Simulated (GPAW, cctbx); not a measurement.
## Bonding in Rb2CuRhI6 as X-rays see it

Question: by how much does bonding change the X-ray structure factors of Rb2CuRhI6, how firmly does DFT give the change, and what does a routine refinement make of it?

The start was made by putting kin elements into a known structure type; the compound need not exist, or be stable, in this form. All numbers below are calculated.

**1. Relax the structure**

The density hangs on the geometry, so cell and atoms are relaxed first, with the symmetry held. The cutoff is set higher than for the density because stress converges slowly with plane waves.

Settings: GPAW 26.7.0, PBE, 570 eV, 2×2×2 k-points, Fermi–Dirac width 0.05 eV, BFGS to 0.03 eV/Å.

```text
cell
1.0
     0.000000000    6.144000000    6.144000000
     6.144000000    0.000000000    6.144000000
     6.144000000    6.144000000    0.000000000
I Rh Rb Cu
6 1 2 1
Direct
0.768500000 0.768500000 0.231500000
0.768500000 0.231500000 0.768500000
0.231500000 0.768500000 0.231500000
0.231500000 0.768500000 0.768500000
0.231500000 0.231500000 0.768500000
0.768500000 0.231500000 0.231500000
0.000000000 0.000000000 0.000000000
0.250000000 0.250000000 0.250000000
0.750000000 0.750000000 0.750000000
0.500000000 0.500000000 0.500000000
```

```console
$ OMP_NUM_THREADS=1 mpirun -n 4 gpaw python run.py > gpaw.log
```

```text
BFGS:    0      -26.729150        0.803458
BFGS:    1      -26.756650        0.791045
BFGS:    2      -27.073495        0.622859
BFGS:    3      -27.311754        0.434114
...
BFGS:    8      -27.913273        0.306691
BFGS:    9      -27.972132        0.082039
BFGS:   10      -27.978313        0.008945
cell  7.9833 7.9833 7.9833  60.00 60.00 60.00
volume 359.773 A^3, largest force 0.010 eV/A, largest stress 0.02 GPa
```

The cell moved far, while the k-mesh and basis were chosen for the start, so the final shape may be somewhat biased.

After 10 steps the volume has changed by -22.4 % and the energy by -1.249 eV; the largest stress left is 0.02 GPa. It took 3.1 min on 4 cores of Intel(R) Xeon(R) Platinum 8488C (Sapphire Rapids) (shared host), peak memory 1.2 GiB.

Relaxed structure: Fm-3m (no. 225), a = 11.2901 Å, b = 11.2901 Å, c = 11.2901 Å, α = 90.00°, β = 90.00°, γ = 90.00°.

```
atom  mult.    x    y       z
  I1     24    0    0  0.7551
 Rh1      4    0    0       0
 Rb1      8  1/4  3/4     3/4
 Cu1      4  1/2    0       0
```

**2. The all-electron density**

X-rays see the whole electron density, so the PAW density is rebuilt with its core regions. Subtracting spherical free atoms from the same code cancels the cores and leaves the deformation density Δρ, the part due to bonding.

Settings: PBE, 450 eV, 3×3×3 k-points, Fermi–Dirac width 0.05 eV; primitive cell of 10 atoms.

```console
$ OMP_NUM_THREADS=1 mpirun -n 4 gpaw python run.py > gpaw.log
```

```text
|iter:   1|       0s |  -29.752307 | -0.05 |       |
|iter:   2|       1s |  -28.653897 | -1.28 | -1.26 |
|iter:   3|       2s |  -28.375745 | -2.42 | -1.41 |
...
|iter:  12|      11s |  -27.950774c| -6.39 | -3.91 |
|iter:  13|      13s |  -27.950746c| -7.17 | -4.40c|
|iter:  14|      14s |  -27.950748c| -7.78c| -5.18c|
```

```text
grid (80, 80, 80)  electrons 466.000  moved by bonding 1.609 e
deformation density beyond 0.5 A of the nuclei: max 0.490, min -0.935 e/A^3
atom        x       y       z   Voronoi charge  moment
I 1    0.7551  0.7551  0.2449     -0.099       0.00
I 2    0.7551  0.2449  0.7551     -0.099       0.00
I 3    0.2449  0.7551  0.2449     -0.099       0.00
I 4    0.2449  0.7551  0.7551     -0.099       0.00
I 5    0.2449  0.2449  0.7551     -0.099       0.00
I 6    0.7551  0.2449  0.2449     -0.099       0.00
Rh7    0.0000  0.0000  0.0000     -0.009       0.00
Rb8    0.2500  0.2500  0.2500      0.205       0.00
Rb9    0.7500  0.7500  0.7500      0.205       0.00
Cu10   0.5000  0.5000  0.5000      0.191       0.00
mean inner potential of superposed free atoms 13.620 V
total magnetic moment 0.000 muB
```

Deformation density in a plane through the shortest contact of the I atom at the origin, in 0.01 e/Å³ (clipped at ±99); x from -1.6 to 4.4 Å, y from 2.4 down to -2.4 Å:

```text
  1   0   0   0   0   0   0   0   1   0  -1   .  -2   0   1   0
  0   0   0   0   0   0   0   0   0  -1  -4  -5  -4  -1   0   0
  0   0   0   1   1   0   0   0   0   1   2   3   2   1   0   0
  0   0   1   2   2   1   0   0   1   1   1   0   2   1   0   0
  0   0   0   2   3   0  -1   1   1   1  -7 -34  -5   1   1   1
  1   0  -3  -1   .  -2  -4   2   1  -6  16   .  15  -6   2   2
  1   0  -4   .   .   .  -5   3  -1 -36   .   .   . -33   0   3
  1   0  -3  -1   .  -2  -4   2   1  -6  15   .  16  -6   1   2
  0   0   0   2   3   0  -1   1   1   1  -6 -34  -6   1   1   1
  0   0   1   2   2   1   0   0   0   1   1   0   1   1   0   0
  0   0   0   1   1   0   0   0   0   1   2   3   2   1   0   0
  0   0   0   0   0   0   0   0   0  -1  -4  -5  -4  -1   0   0
  1   0   0   0   0   0   0   0   1   0  -1   .  -2   0   1   0
```

Atoms in or within 0.15 Å of the plane: I (0.0, 0.0), Rh (2.8, 0.0) Å. Dots mark points within about 0.45 Å of a nucleus; large values next to them are atomic features.

I gains most (-0.10 e) and Rb loses most (+0.20 e), as electronegativity suggests. Such charges fall far short of formal ones, since overlapping free atoms already put density on their neighbours. Along the shortest contact from the I atom at the map's origin, I–Rh at 2.77 Å, Δρ is +0.04 e/Å³ at the midpoint: little piles up between the atoms. At the midpoints of other shortest contacts it is +0.01 (I–Cu, 2.88 Å) e/Å³. Point values carry grid noise of about 0.01 e/Å³. The run needed 14 iterations, 28 s.

**3. From the density to structure factors**

The Fourier components of Δρ, added to those of the free atoms, give the static X-ray structure factors; the Mott–Bethe relation turns them into the Fourier components V of the potential that fast electrons feel.

```text
static structure factors of the conventional cell: F in electrons, V (Mott-Bethe) in volts
   h  k  l      d  |F| table  |F| free   |F| DFT   change   |V| free  |V| DFT  change %
   1  1  1  6.5183    99.610    99.735   100.222    0.487     0.668    0.602     -9.9
   0  2  0  5.6451   404.091   403.743   403.830    0.086     2.144    2.135     -0.4
   0  2  2  3.9917   151.248   150.838   149.207   -1.632     0.959    1.042      8.6
   1  3  1  3.4041    43.201    43.372    43.870    0.498     0.263    0.245     -7.0
   2  2  2  3.2592  1084.970  1086.181  1087.624    1.443     6.199    6.150     -0.8
   0  4  0  2.8225  1539.934  1539.901  1539.388   -0.514     8.136    8.149      0.2
   1  3  3  2.5901     3.858     3.565     3.382   -0.183     0.002    0.006        -
   0  4  2  2.5245   341.215   340.596   340.023   -0.572     1.640    1.652      0.7
   2  4  2  2.3046   129.299   128.274   128.924    0.650     0.643    0.632     -1.7
   3  3  3  2.1728    45.332    44.927    44.926   -0.001     0.194    0.194      0.0
   1  5  1  2.1728   120.003   120.523   120.195   -0.328     0.573    0.578      0.9
   0  4  4  1.9958  1374.657  1374.487  1373.032   -1.455     6.122    6.141      0.3
   1  5  3  1.9084    74.962    75.507    75.313   -0.194     0.336    0.338      0.7
   0  6  0  1.8817   315.531   314.866   312.226   -2.640     1.318    1.348      2.3
```

The largest X-ray change is -2.64 e on 060, 0.8 % of |F|. For electrons V goes as (Z − F)/g², so a change of F counts against Z − F, which is small at low angle and wherever the atoms' terms cancel: |V| of 111 moves by -9.9 % (0.67 to 0.60 V) against +0.5 % in |F|. The last three rows still change by up to 2.64 e; the table stops while the angles are still low. The tabulated Hartree–Fock atoms differ from the free DFT atoms by up to 1.21 e, so the choice of reference atom matters too.

**4. The functional ladder**

The same geometry is run with other functionals, to see whether the bonding signal is larger than the spread between approximations. Free atoms are LDA for LDA and PBE otherwise; meta-GGAs and hybrids keep PBE cores. Any other changed setting is in the row's label.

```
   run  ΔF 022 (e)  ΔF 044 (e)  ΔF 222 (e)  q(I) (e)  moved (e)  time
   PBE      -1.632      -1.455      +1.443    -0.099      1.609  28 s
   LDA      -1.474      -1.428      +1.016    -0.085      1.470  25 s
r2SCAN      -1.846      -1.625      +1.512    -0.125      1.807  47 s
```

At the base's settings ΔF(022) spans -1.846 to -1.474 e, a spread of 23 % of the PBE value; over the three listed reflections the spread is at most 34 %, so the sign holds and the size hangs on the functional. Times are from shared hosts.

**5. Refining ordinary atoms against data with bonding**

Routine crystallography fits spherical atoms. To see the bias, intensities are simulated from tabulated atoms plus the DFT change ΔF, so that bonding alone can misfit (23504 reflections of the full sphere, merged to the counts below, to 0.4 Å, 1.5 % proportional noise plus counting noise, assumed isotropic U as listed, Δρ smeared by the mean U) and refined with cctbx over different ranges.

```
                    range  data      R1  GooF  U I1 (true 0.007)  U Rh1 (true 0.0075)  U Rb1 (true 0.0081)  U Cu1 (true 0.0088)  largest shift (Å)  Δρ max, min (e/Å³)
                 all data   652  0.0046  1.02             0.0070               0.0075               0.0081               0.0088             0.0000         0.46, -0.86
 low resolution, d > 0.84    95  0.0032  1.18             0.0070               0.0075               0.0081               0.0088             0.0000         0.14, -0.28
     high order, d < 0.75   530  0.0054  0.99             0.0070               0.0075               0.0081               0.0088             0.0000         0.34, -0.66
occupancies free, d > 0.7   149  0.0035  1.15             0.0070               0.0075               0.0082               0.0087             0.0000         0.19, -0.48
```

With all data GooF is 1.02, so at this noise the bonding hardly shows; the top residual peak lies 1.32 Å from Cu and 1.56 Å from I, between them. No U is off by more than 3 s.u. at low resolution. With I1 held at 1 and the scale free, the other occupancies refine to Rh1 0.998(0.002), Rb1 1.001(0.001) and Cu1 0.997(0.003), within three s.u. of full.

**6. Answer**

Bonding moves 1.61 e in the primitive cell of Rb2CuRhI6 and changes the structure factors of the conventional cell in the table above by at most 2.64 e (060, 0.8 %), and among reflections above 2 % of the strongest by up to 1.1 % (131). The shortest bond, I–Rh, has Δρ = +0.04 e/Å³ at its midpoint. At the base's settings ΔF(022) spans -1.846 to -1.474 e, a spread of 23 % of the PBE value; over the three listed reflections the spread is at most 34 %, so the sign holds and the size hangs on the functional. With all data GooF is 1.02, so at this noise the bonding hardly shows. Limits: static density, frozen cores, no spin–orbit coupling.

[Outputs are excerpts: Python notices, other lines and further rows are left out; steps that failed or that the build refused (PBEsol, TPSS) are not shown.]

[Logs are printed without paths, hosts, clocks, repeated set-up lines and the standing remarks that a program may print on its own settings, such as how far it seeks lower states.]
